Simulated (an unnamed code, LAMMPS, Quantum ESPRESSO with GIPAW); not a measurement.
# From 17O NMR to local structure in Si5Al4Li14O23

The model is an aluminosilicate glass of 46 atoms, Si5Al4Li14O23, relaxed by DFT. Its 17O parameters were calculated by GIPAW (PBE, shifts against liquid water), field gradients by PAW.

Simulated spectrum: 17O fast MAS, 20 T (115.5 MHz), central transition to second order, lines broadened by 4 ppm; rigid lattice, with dipolar and J couplings and satellite transitions left out.

δ (ppm), intensity and a bar:
```
     82.1       0.00 
     79.5       0.00 
     76.9       0.00 
     74.3       0.00 
     71.7       0.00 
     69.1       0.01 
     66.5       0.01 
     63.9       0.04 #
     61.4       0.15 #####
     58.8       0.34 ##########
     56.2       0.56 #################
     53.6       0.74 ######################
     51.0       0.97 #############################
     50.1       1.00 ##############################
     48.4       0.93 ############################
     45.8       0.80 ########################
     43.3       0.69 #####################
     40.7       0.65 ####################
     38.1       0.48 ##############
     35.5       0.27 ########
     32.9       0.23 #######
     30.3       0.29 #########
     27.7       0.43 #############
     27.5       0.44 #############
     25.1       0.33 ##########
     22.6       0.14 ####
     20.0       0.05 #
     17.4       0.02 #
     14.8       0.01 
     12.2       0.01 
      9.6       0.00 
      7.0       0.00 
      4.4       0.00 
      1.9       0.00 
     -0.7       0.00 
     -3.3       0.00 
     -5.9       0.00 
     -8.3       0.00
```

Well-separated maxima, weaker and overlapping ones left out (ppm: height): 50.1: 1.00, 27.5: 0.44.

| line | δ_iso (ppm) | \|C_Q\| (MHz) | η_Q |
| --- | --- | --- | --- |
| 1 | 64.6 | 5.16 | 0.61 |
| 2 | 62.3 | 3.31 | 0.23 |
| 3 | 61.9 | 4.34 | 0.21 |
| 4 | 61.4 | 3.02 | 0.69 |
| 5 | 58.0 | 3.09 | 0.18 |
| 6 | 57.1 | 3.13 | 0.24 |
| 7 | 56.7 | 3.20 | 0.18 |
| 8 | 54.6 | 3.69 | 0.29 |
| 9 | 53.8 | 6.24 | 0.14 |
| 10 | 53.2 | 3.73 | 0.19 |
| 11 | 52.7 | 1.62 | 0.91 |
| 12 | 52.4 | 4.06 | 0.53 |
| 13 | 51.9 | 3.39 | 0.12 |
| 14 | 51.6 | 3.27 | 0.16 |
| 15 | 51.3 | 3.14 | 0.31 |
| 16 | 51.2 | 4.74 | 0.47 |
| 17 | 48.9 | 3.79 | 0.54 |
| 18 | 42.8 | 1.94 | 0.61 |
| 19 | 39.8 | 4.60 | 0.16 |
| 20 | 39.5 | 0.83 | 0.55 |
| 21 | 38.1 | 4.57 | 0.29 |
| 22 | 30.5 | 2.15 | 0.62 |
| 23 | 29.0 | 2.66 | 0.05 |

Which structural unit stands behind each line?

In the model: bridging Si-O-Si: lines 1, 9; non-bridging Si-O: lines 2, 5, 6, 7, 13, 14, 15; bridging Al-O-Si: lines 3, 4, 8, 10, 12, 16, 17, 19, 21; non-bridging Al-O: lines 11, 18, 20; bridging Al-O-Al: lines 22, 23. Some classes lie closer than the error of the calculation, or overlap, so these parameters alone don't settle every line.

| atom | surroundings | further | mean bond (Å) | bridge angle (°) | δ_iso (ppm) |
| --- | --- | --- | --- | --- | --- |
| O36 | bridging Si-O-Si | near 2 Li | 1.679 | 130 | 64.6 |
| O37 | non-bridging Si-O | near 3 Li | 1.606 | - | 62.3 |
| O42 | bridging Al-O-Si | near 2 Li | 1.728 | 124 | 61.9 |
| O29 | bridging Al-O-Si | near 2 Li | 1.728 | 121 | 61.4 |
| O44 | non-bridging Si-O | near 3 Li | 1.632 | - | 58.0 |
| O40 | non-bridging Si-O | near 4 Li | 1.647 | - | 57.1 |
| O39 | non-bridging Si-O | near 3 Li | 1.642 | - | 56.7 |
| O28 | bridging Al-O-Si | near 2 Li | 1.737 | 126 | 54.6 |
| O46 | bridging Si-O-Si | near 2 Li | 1.669 | 162 | 53.8 |
| O43 | bridging Al-O-Si | near 2 Li | 1.724 | 125 | 53.2 |
| O34 | non-bridging Al-O | near 3 Li | 1.726 | - | 52.7 |
| O26 | bridging Al-O-Si | near 1 Li | 1.722 | 137 | 52.4 |
| O41 | non-bridging Si-O | near 3 Li | 1.619 | - | 51.9 |
| O38 | non-bridging Si-O | near 3 Li | 1.617 | - | 51.6 |
| O33 | non-bridging Si-O | near 4 Li | 1.620 | - | 51.3 |
| O25 | bridging Al-O-Si | near 1 Li | 1.709 | 138 | 51.2 |
| O32 | bridging Al-O-Si | near 2 Li | 1.735 | 121 | 48.9 |
| O27 | non-bridging Al-O | near 4 Li | 1.762 | - | 42.8 |
| O45 | bridging Al-O-Si | near 2 Li | 1.741 | 157 | 39.8 |
| O30 | non-bridging Al-O | near 4 Li | 1.738 | - | 39.5 |
| O35 | bridging Al-O-Si | near 2 Li | 1.708 | 149 | 38.1 |
| O24 | bridging Al-O-Al | near 2 Li | 1.783 | 115 | 30.5 |
| O31 | bridging Al-O-Al | near 3 Li | 1.757 | 143 | 29.0 |

Non-bridging oxygens have smaller couplings than bridging ones (mean P_Q 2.7 against 4.2 MHz), as their bonds to the modifiers are more ionic. Al-O-Si bridges have a mean P_Q of 4.2 MHz and Si-O-Si bridges 5.9 MHz, the drop that parts them in ¹⁷O MQMAS. Over the 9 sites of class bridging Al-O-Si, δ_iso falls with the mean bridging angle, by 0.51 ppm for each degree (correlation -0.82). The shares of structural units belong to this one small cell, cooled at 20 K/ps, and are not those of a real glass. Non-bridging oxygen on aluminium is rare in real glasses unless modifiers are in large excess, and a fast quench makes more of it. In tests on four oxide crystals this set-up gave field gradients 4 to 9 % above those of a second PAW code at oxygen, and 6 % below at Al in corundum. The response used a single k-point, (¼, ¼, ¼). In tests on three oxide cells of about 25 atoms that left errors of 1 to 3.5 ppm on Si and Al, under 1 ppm on B, Li and H and 5 to 12 ppm on O (r.m.s., against a shifted 2×2×2 mesh); other nuclei were not tested. Spans missed by up to 10 ppm on Si and Al and by tens of ppm on O, so none are given for anions. The reference line of 17O has a scatter of 5.0 ppm.

Measured cost of this study's runs, whether or not they are used above (PBE, Li14Al4Si5O23, 46 atoms), on shared hosts:

| program | run | k-mesh | cutoff | hardware | wall time |
| --- | --- | --- | --- | --- | --- |
| unnamed code | SCF and fields at the nuclei | 2×2×2 | 420 eV | 4 threads of Arm Neoverse V2 | 16 s |

Each time is that of one step. Some steps read the files of earlier runs, which need not all be listed here.

[Logs are printed without paths, hosts, clocks, repeated set-up lines and the standing remarks that a program may print on its own settings, such as how far it seeks lower states.]

[Hosts, paths, dates, database ids (printed as entryN), source tags and the programs' standing remarks are cut or masked in the printed files.]

[Where a shifted k mesh is named, it is that of the shielding runs; field gradients and relaxations by the unnamed code can have run on the unshifted mesh.]

[This study's Quantum ESPRESSO runs used a patched development version (8.0dev).]
